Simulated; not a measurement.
# Simulated STM of Rh(110)-(2x1)-Na, longbridge site, part 2 of 3

What would an STM show on Rh(110)-(2x1)-Na, longbridge site at several biases?

Plane-wave DFT, PBEsol, built-in PAW (the session's first sound run).

So far, work function, upper face (eV): step 2 (relaxing the slab) 2.29.

## (3) Band densities for the images

This step: plane-wave DFT, PBEsol, built-in PAW; Tersoff-Hamann images.

In the Tersoff-Hamann model the current follows the density of the states between the Fermi level and the bias, at the tip's place. That density is a faint tail, so the mesh is dense, empty bands are added and converged tightly, and narrow windows give the spectrum.

Contents of input.yaml:

```yaml
crystal:
  lattice:
    - [3.8, 0.0, 0.0]
    - [0.0, 5.374011537, 0.0]
    - [0.0, 0.0, 24.8751824628]
  atoms:
    - { symbol: Rh, position: [0.0, 0.0, 0.3417060362] }
    - { symbol: Rh, position: [0.0, 0.5, 0.3417060362] }
    - { symbol: Rh, position: [0.5, 0.25, 0.3957158063] }
    - { symbol: Rh, position: [0.5, 0.75, 0.3957158063] }
    - { symbol: Rh, position: [0.0, 0.0, 0.444662927] }
    - { symbol: Rh, position: [0.0, 0.5, 0.4460222014] }
    - { symbol: Rh, position: [0.5, 0.2523105061, 0.504514269] }
    - { symbol: Rh, position: [0.5, 0.7476894939, 0.504514269] }
    - { symbol: Rh, position: [0.0, 0.0, 0.5484149645] }
    - { symbol: Rh, position: [0.0, 0.5, 0.5517093654] }
    - { symbol: Na, position: [0.5, 0.0, 0.629364315] }
kpoints:
  mp_grid: { grid: [16, 12, 1] }
hamiltonian:
  xc: pbesol
scf:
  occupations: { method: fermi_dirac, width: 0.05 }
  convergence: { dr2_threshold: 1.0e-09 }
  n_extra_bands: 23
efield:
  axis: 3
  dipole_correction: true
  ramp_position: 0.97
  ramp_width: 0.06
output:
  band_densities:
    - { e_range: [-0.05, 0] }
    - { e_range: [-0.4, 0] }
    - { e_range: [-1.2, 0] }
    - { e_range: [0, 0.05] }
    - { e_range: [0, 0.4] }
    - { e_range: [0, 1.2] }
    - { e_range: [-2.0, -1.8] }
    - { e_range: [-1.8, -1.6] }
    - { e_range: [-1.6, -1.4] }
    - { e_range: [-1.4, -1.2] }
    - { e_range: [-1.2, -1.0] }
    - { e_range: [-1.0, -0.8] }
    - { e_range: [-0.8, -0.6] }
    - { e_range: [-0.6, -0.4] }
    - { e_range: [-0.4, -0.2] }
    - { e_range: [-0.2, 0.0] }
    - { e_range: [0.0, 0.2] }
    - { e_range: [0.2, 0.4] }
    - { e_range: [0.4, 0.6] }
    - { e_range: [0.6, 0.8] }
    - { e_range: [0.8, 1.0] }
    - { e_range: [1.0, 1.2] }
    - { e_range: [1.2, 1.4] }
    - { e_range: [1.4, 1.6] }
    - { e_range: [1.6, 1.8] }
    - { e_range: [1.8, 2.0] }
  band_residual_tolerance: 0.0001
  dos: { projected: true, e_range: [-5, 4] }
  write_potential: true
  write_density: true
  volumetric_format: npy
```

Started as:

```bash
$ dft run input.yaml --threads 4 --pin off --max-ram 6144MiB --backend cpu --events-out ev --progress --plain --runs-dir out
```

Numbers of over 12 decimals in the logs are rounded to 6 here.

Log:

```text
[...]
Crystal: 11 atoms, lattice volume = 507.982 Å³
Basis set: ecut = 420 eV, 9843 PW (Γ)
Bands: 113, of which v1, the nominal top of the filled ones, is band 90 counted from 1 (89 counted from 0)
Symmetry: 4 space group operations
[...]
k-points: 63 of 192
[...]
SCF iter   1: F=—  HF=-64857.028643 eV  |F-HF|=—  |Δ(HF+E_count)|=         —  Δρ=9.91e-3  dr2=1.86e0  ethr=1.77e-3  p=0.241 e·Å  D=8.60e-2 V/Å  ΔV_dip=-2.14 eV  dr2_dipole=4.99e-1  V_vac-E_F(+/−)=2.23/4.37 eV  ⟨swp⟩=8.1  Hψ=29907  notcnv=0  defer=322
[...]
SCF iter  13: F=-64856.963929 eV  HF=-64856.963929 eV  |F-HF|=6.84e-10  |Δ(HF+E_count)|=   2.04e-9  Δρ=1.53e-7  dr2=2.21e-10  ethr=1.00e-12  p=0.276 e·Å  D=9.81e-2 V/Å  ΔV_dip=-2.44 eV  dr2_dipole=5.06e-11  V_vac-E_F(+/−)=2.28/4.72 eV  ⟨swp⟩=19.9  Hψ=28830  notcnv=0
SCF 1 converged in 13 iterations: F = -64856.963929 eV  dr2 = 2.21e-10
[...]
SCF converged after 13 iterations
Free energy (F): -64856.963929 eV
[...]
Internal energy: -64856.809595 eV  (E = F + TS)
E sigma→0 (E₀):  -64856.886762 eV
Entropy (-TS):   -0.154334 eV (-14.030 meV/atom)
Fermi energy:    3.785308 eV
Dipole field:    D = 0.098156 V/Å  (p = 0.275552 e·Å, saw-weighted, corrected)
Work function:   Φ+ = 2.2788 eV   Φ− = 4.7205 eV
[...]
--- Band table (eV; the first three rows and the last of 63) ---
  k-point 0: bands = [... 86 lower, 3.6986, 3.7974, 3.8107, 3.8567, 4.1450, 4.3093, 4.3237, 4.3731, ... 19 higher]
  k-point 1: bands = [... 86 lower, 3.6910, 3.7447, 3.8060, 3.8654, 4.1190, 4.2902, 4.3799, 4.3897, ... 19 higher]
  k-point 2: bands = [... 86 lower, 3.6664, 3.7212, 3.7688, 3.8645, 4.0594, 4.1634, 4.2536, 4.3915, ... 19 higher]
  k-point 62: bands = [... 86 lower, 3.0884, 3.0963, 3.1907, 3.3210, 3.6081, 3.6392, 3.9942, 4.0285, ... 19 higher]
--- Band densities, each state counted as filled ---
  window                                       electrons  max residual (eV)  cut levels
  e_range: [-0.05, 0]                           0.937500             4.8e-6           0
  e_range: [-0.4, 0]                            7.750000             4.8e-6           0
  e_range: [-1.2, 0]                           20.572917             4.8e-6           0
  e_range: [0, 0.05]                            0.895833             8.8e-6           0
  e_range: [0, 0.4]                             7.156250             3.8e-5           0
  e_range: [0, 1.2]                            16.166667             4.7e-5           0
  e_range: [-2, -1.8]                           2.447917             1.9e-6           0
  e_range: [-1.8, -1.6]                         2.979167             1.7e-6           0
  e_range: [-1.6, -1.4]                         3.218750             2.0e-6           0
  e_range: [-1.4, -1.2]                         3.447917             1.8e-6           0
  e_range: [-1.2, -1]                           3.500000             1.7e-6           0
  e_range: [-1, -0.8]                           3.468750             2.0e-6           0
  e_range: [-0.8, -0.6]                         2.885417             1.7e-6           0
  e_range: [-0.6, -0.4]                         2.968750             1.7e-6           0
  e_range: [-0.4, -0.2]                         3.281250             2.5e-6           0
  e_range: [-0.2, 0]                            4.468750             4.8e-6           0
  e_range: [0, 0.2]                             3.114583             3.1e-5           0
  e_range: [0.2, 0.4]                           4.041667             3.8e-5           0
  e_range: [0.4, 0.6]                           3.302083             4.3e-5           0
  e_range: [0.6, 0.8]                           3.541667             4.7e-5           0
  e_range: [0.8, 1]                             1.395833             3.8e-5           0
  e_range: [1, 1.2]                             0.770833             2.8e-5           0
  e_range: [1.2, 1.4]                           0.802083             3.9e-5           0
  e_range: [1.4, 1.6]                           0.708333             4.4e-5           0
  e_range: [1.6, 1.8]                           0.843750             3.2e-5           0
  e_range: [1.8, 2]                             0.802083             3.2e-5           0
```

Wall time 2.5 min (4 threads of Arm Neoverse V2, shared host); peak memory 3.9 GiB.

This step gave:

| Quantity | Value |
| --- | --- |
| energy at zero smearing | -64856.8868 eV |
| work function, upper face | 2.279 eV |
| work function, lower face | 4.720 eV |
| dipole along the normal | 0.2756 e·Å |
| decay constant at -0.05 V | 0.7062 Å⁻¹ |
| decay constant at -0.4 V | 0.7382 Å⁻¹ |
| decay constant at -1.2 V | 0.7755 Å⁻¹ |
| decay constant at +0.05 V | 0.7173 Å⁻¹ |
| decay constant at +0.4 V | 0.7329 Å⁻¹ |
| decay constant at +1.2 V | 0.5167 Å⁻¹ |
| step between the vacuum levels | -2.442 eV |

Tip height over the top atom over a1 and a2. Constant current at the density 4.655e-05 e/Å^3, sample bias +0.05 V.

Ten even steps from '_' (3.29 Å) to '@' (3.65 Å):
```
@@@@@@@@@@@@@@@@@@@@@@@@@@@@@@@@@@@@@@@@@@@@@@@@@@@@@@
%%%%%%%%%%%%%%%%%%@@@@@@@@@@@@@@@@@@@@%%%%%%%%%%%%%%%%
####################%%%%%%%%%%%%%%%%##################
******************************************************
==================++++++++++++++++++++================
::::::::::------------------------------------::::::::
....................::::::::::::::::..................
______________________............____________________
______________________________________________________
______________________............____________________
....................::::::::::::::::..................
::::::::::------------------------------------::::::::
==================++++++++++++++++++++================
******************************************************
####################%%%%%%%%%%%%%%%%##################
%%%%%%%%%%%%%%%%%%@@@@@@@@@@@@@@@@@@@@%%%%%%%%%%%%%%%%
@@@@@@@@@@@@@@@@@@@@@@@@@@@@@@@@@@@@@@@@@@@@@@@@@@@@@@
@@@@@@@@@@@@@@@@@@@@@@@@@@@@@@@@@@@@@@@@@@@@@@@@@@@@@@
```
Columns: a1 from 0 to 0.963; rows upwards: a2 from 0 to 0.944.

Tip height over the top atom over a1 and a2. Constant current at the density 1.619e-04 e/Å^3, sample bias +0.4 V.

Ten even steps from '0' (3.21 Å) to '9' (3.69 Å):
```
999999999999999999999999999
999999999999988999999999999
888888888887777778888888888
666666666666666666666666666
555555555554444445555555555
333333333333333333333333333
111111111111111111111111111
000000000000000000000000000
000000000000000000000000000
000000000000000000000000000
111111111111111111111111111
333333333333333333333333333
555555555554444445555555555
666666666666666666666666666
888888888887777778888888888
999999999999988999999999999
999999999999999999999999999
999999999999999999999999999
```
Columns: a1 from 0 to 0.963; rows upwards: a2 from 0 to 0.944.

Tip height over the top atom over a1 and a2. Constant current at the density 3.085e-05 e/Å^3, sample bias -0.05 V.

Values in Å, 12 rows by 16 columns, each cell a mean:
```
3.63 3.64 3.64 3.64 3.64 3.64 3.64 3.64 3.64 3.64 3.64 3.64 3.64 3.64 3.64 3.64
3.59 3.59 3.59 3.59 3.59 3.60 3.60 3.60 3.60 3.60 3.60 3.60 3.59 3.59 3.59 3.59
3.50 3.50 3.50 3.50 3.50 3.51 3.51 3.51 3.51 3.51 3.51 3.51 3.50 3.50 3.50 3.50
3.41 3.41 3.41 3.41 3.42 3.42 3.42 3.42 3.42 3.42 3.42 3.42 3.42 3.41 3.41 3.41
3.32 3.32 3.32 3.32 3.32 3.32 3.32 3.32 3.32 3.32 3.32 3.32 3.32 3.32 3.32 3.32
3.28 3.28 3.28 3.28 3.28 3.28 3.29 3.29 3.29 3.29 3.28 3.28 3.28 3.28 3.28 3.28
3.30 3.30 3.30 3.30 3.31 3.31 3.31 3.31 3.31 3.31 3.31 3.31 3.31 3.30 3.30 3.30
3.37 3.37 3.37 3.37 3.37 3.38 3.38 3.38 3.38 3.38 3.38 3.38 3.37 3.37 3.37 3.37
3.48 3.48 3.48 3.48 3.48 3.49 3.49 3.49 3.49 3.49 3.49 3.48 3.48 3.48 3.48 3.48
3.56 3.56 3.56 3.56 3.56 3.56 3.57 3.57 3.57 3.57 3.57 3.56 3.56 3.56 3.56 3.56
3.63 3.63 3.63 3.63 3.63 3.63 3.63 3.63 3.64 3.63 3.63 3.63 3.63 3.63 3.63 3.63
3.65 3.65 3.65 3.65 3.65 3.66 3.66 3.66 3.66 3.66 3.66 3.66 3.65 3.65 3.65 3.65
```
Columns: a1 from 0 to 0.963; rows upwards: a2 from 0 to 0.944.

Tip height over the top atom over a1 and a2. Constant current at the density 1.121e-04 e/Å^3, sample bias -0.4 V.

Ten even steps from '_' (3.29 Å) to '@' (3.65 Å):
```
@@@@@@@@@@@@@@@@@@@@@@@@@@@@@@@@@@@@@@@@@@@@@@@@@@@@@@
@@@@@@@@@@@@@@%%%%%%%%%%%%%%%%%%%%%%%%%%%%@@@@@@@@@@@@
%%%%%%%%########################################%%%%%%
******************************************************
++++================================================++
------------------------::::::::----------------------
......................................................
______________________________________________________
______________________________________________________
______________________________________________________
......................................................
------------------------::::::::----------------------
++++================================================++
******************************************************
%%%%%%%%########################################%%%%%%
@@@@@@@@@@@@@@%%%%%%%%%%%%%%%%%%%%%%%%%%%%@@@@@@@@@@@@
@@@@@@@@@@@@@@@@@@@@@@@@@@@@@@@@@@@@@@@@@@@@@@@@@@@@@@
@@@@@@@@@@@@@@@@@@@@@@@@@@@@@@@@@@@@@@@@@@@@@@@@@@@@@@
```
Columns: a1 from 0 to 0.963; rows upwards: a2 from 0 to 0.944.

Density over a1 and a2. Constant height 3.5 Å over the top atom, sample bias +0.05 V.

Ten even steps from '_' (3.58 × 1e-5 e/Å³) to '@' (5.84 × 1e-5 e/Å³):
```
%%%%%%%%%%@@@@@@@@@@@@@@@@@@@@@@@@@@@@@@@@@@@@%%%%%%%%
######%%%%%%%%%%%%%%%%%%%%%%%%%%%%%%%%%%%%%%%%%%%%####
**************############################************
++++++++++++++++++++++++++++++++++++++++++++++++++++++
--------------------================------------------
::::::::::::::::::::::::::::::::::::::::::::::::::::::
______............................................____
______________________________________________________
______________________________________________________
______________________________________________________
______............................................____
::::::::::::::::::::::::::::::::::::::::::::::::::::::
--------------------================------------------
++++++++++++++++++++++++++++++++++++++++++++++++++++++
**************############################************
######%%%%%%%%%%%%%%%%%%%%%%%%%%%%%%%%%%%%%%%%%%%%####
%%%%%%%%%%@@@@@@@@@@@@@@@@@@@@@@@@@@@@@@@@@@@@%%%%%%%%
@@@@@@@@@@@@@@@@@@@@@@@@@@@@@@@@@@@@@@@@@@@@@@@@@@@@@@
```
Columns: a1 from 0 to 0.963; rows upwards: a2 from 0 to 0.944.

The local density of states 4 A over the top atom by energy, zero at the Fermi level; values in e/(Å³ eV):

```csv
energy (eV),mean over the cell,over Na (atom 11)
-1.90,6.2e-6,8.4e-6
-1.70,1.3e-5,1.7e-5
-1.50,4.3e-6,5.3e-6
-1.30,3.7e-5,4.6e-5
-1.10,1.5e-5,1.8e-5
-0.90,3.0e-5,3.6e-5
-0.70,2.1e-5,2.8e-5
-0.50,2.6e-5,2.9e-5
-0.30,6.5e-5,7.5e-5
-0.10,2.1e-4,2.5e-4
-0.03,3.1e-4,3.7e-4
0.03,4.6e-4,5.5e-4
0.10,1.6e-4,2.0e-4
0.30,2.3e-4,3.0e-4
0.50,1.5e-4,2.2e-4
0.70,1.1e-4,1.3e-4
0.90,1.7e-4,2.1e-4
1.10,0.00198,0.00230
1.30,0.00384,0.00452
1.50,0.00227,0.00292
1.70,0.00307,0.00372
1.90,0.00262,0.00367
```

States from 0 to 1.2 eV. Planar mean of the window's density against height over the top atom:

```csv
height over the top atom (Å),planar mean of the window's density (e/Å³)
1.50,0.00575
1.75,0.00484
2.00,0.00398
2.25,0.00320
2.50,0.00254
2.75,0.00199
3.00,0.00155
3.25,0.00121
3.50,9.4e-4
3.75,7.3e-4
4.00,5.6e-4
4.25,4.3e-4
4.50,3.3e-4
4.75,2.6e-4
5.00,2.0e-4
5.25,1.5e-4
5.50,1.1e-4
5.75,8.7e-5
6.00,6.5e-5
6.25,4.9e-5
6.50,3.7e-5
6.75,2.8e-5
7.00,2.1e-5
7.25,1.5e-5
```

Projected DOS per atom over height of the atomic layer and energy from the Fermi level. Layers: Rh2 Rh2 Rh2 Rh2 Rh2 Na from below.

Ten even steps from '_' (0.01 states/eV) to '@' (2.46 states/eV), each cell a mean:
```
____________
____________
..__________
....__..____
..____......
..____....::
..__......::
::::------__
####%%****..
%%##++****..
%%**==**%%__
%%++**++**__
%%++**++**..
@@--====%%__
##----==%%__
@@****####__
%%%%%%##%%__
++++++++++__
**%%==##**__
==++==**##__
::++==**--__
::**##**==__
```
Columns: height of the atomic layer (Å) from 8.5 to 15.7 (not evenly spaced); rows upwards: energy from the Fermi level (eV) from -4.97 to 3.92.

Band density in the cb plane at fractional x = 0.500, with atoms of Rh and Na within 0.2 Å of it.

Ten steps, logarithmic in the rise over the least value, from '0' (0.00 × 1e-2 Å⁻³) to '9' (8.27 × 1e-2 Å⁻³), each cell a mean:
```
00000012222100112321000011001000000000000000
00001135665311355653100000000000000000000000
00001247888513787985200000000000000000000000
00001247888514899985200000000000000000000000
00011136777413686664100000000000000000000000
00111123444211344332101110000000000000000000
00111001111100111100011110000000000000000000
00111012222101232211011110000000000000000000
00011135665412565543100110000000000000000000
00011247888513798874200000000000000000000000
00001247888513799985200000000000000000000000
00001146777412566874200000010000000000000000
00000123444201234442100000001000000000000000
00000001111000011110000012001000000000000000
```
Columns run along c (16.0 Å, from fractional 0.27 to 0.91 of the cell), rows up along b (5.4 Å). Atoms in or near the plane, at fractional coordinates: Rh at (0.40, 0.25), Rh at (0.40, 0.75), Rh at (0.50, 0.25), Rh at (0.50, 0.75), Na at (0.63, 0.00).

Band density in the cb plane at fractional x = 0.500, with atoms of Rh and Na within 0.2 Å of it.

Ten steps, logarithmic in the rise over the least value, from '0' (0.00 Å⁻³) to '9' (0.50 Å⁻³), each cell a mean:
```
01111122343211233321111011000000000000000000
00112235776422466653211000000000000000000000
00112358898623798985210000000000000000000000
00112358999624899985310000000000000000000000
00111247887523687774211100000000000000000000
00111124554311355542211110000000000000000000
00111112222101222221111110000000000000000000
00111113443211234322111110000000000000000000
00111236776412566653211100000000000000000000
00112358998623798985311000000000000000000000
00112358999624899985310000000000000000000000
00112347887523677764210000000000000000000000
01111224555311345532111000000000000000000000
01111111222111122211111022000000000000000000
```
Columns run along c (16.0 Å, from fractional 0.27 to 0.91 of the cell), rows up along b (5.4 Å). Atoms in or near the plane, at fractional coordinates: Rh at (0.40, 0.25), Rh at (0.40, 0.75), Rh at (0.50, 0.25), Rh at (0.50, 0.75), Na at (0.63, 0.00).

Band density in the cb plane at fractional x = 0.500, with atoms of Rh and Na within 0.2 Å of it.

Ten steps, logarithmic in the rise over the least value, from '0' (0.0 Å⁻³) to '9' (1.0 Å⁻³), each cell a mean:
```
01111223444211344432221022000000000000000000
00112246777522577764221100000000000000000000
00112358999633799985321110000000000000000000
00112368999734799985321110000000000000000000
00112357888623688874321110000000000000000000
00112234665312456643221110000000000000000000
00111112333211233322221110000000000000000000
00111223444211344432221110000000000000000000
00112246777523577764221110000000000000000000
00112358999634799985321110000000000000000000
00112368999734799985321110000000000000000000
00112357888623688874321100000000000000000000
00112234665312456543221011000000000000000000
01111112333211233321221122000000000000000000
```
Columns run along c (16.0 Å, from fractional 0.27 to 0.91 of the cell), rows up along b (5.4 Å). Atoms in or near the plane, at fractional coordinates: Rh at (0.40, 0.25), Rh at (0.40, 0.75), Rh at (0.50, 0.25), Rh at (0.50, 0.75), Na at (0.63, 0.00).

By hand: a state at energy E under a flat barrier decays with κ = 0.512 √(barrier in eV) Å⁻¹. For the window at +0.05 V the mean barrier is 2.28 − (+0.03) = 2.25 eV, so κ = 0.77 Å⁻¹ for states at the zone centre; the fit gives 0.72 Å⁻¹. It is smaller, as where the barrier has not reached its full height so near the surface.

Over the biases and setpoints the corrugation runs from 0.35 to 0.52 Å.

(Continued in part 3 of 3.)

[Logs are printed without paths, hosts, clocks, repeated set-up lines and the standing remarks that a program may print on its own settings, such as how far it seeks lower states.]

[Hosts, paths, dates, database ids (printed as entryN), source tags and the programs' standing remarks are cut or masked in the printed files.]
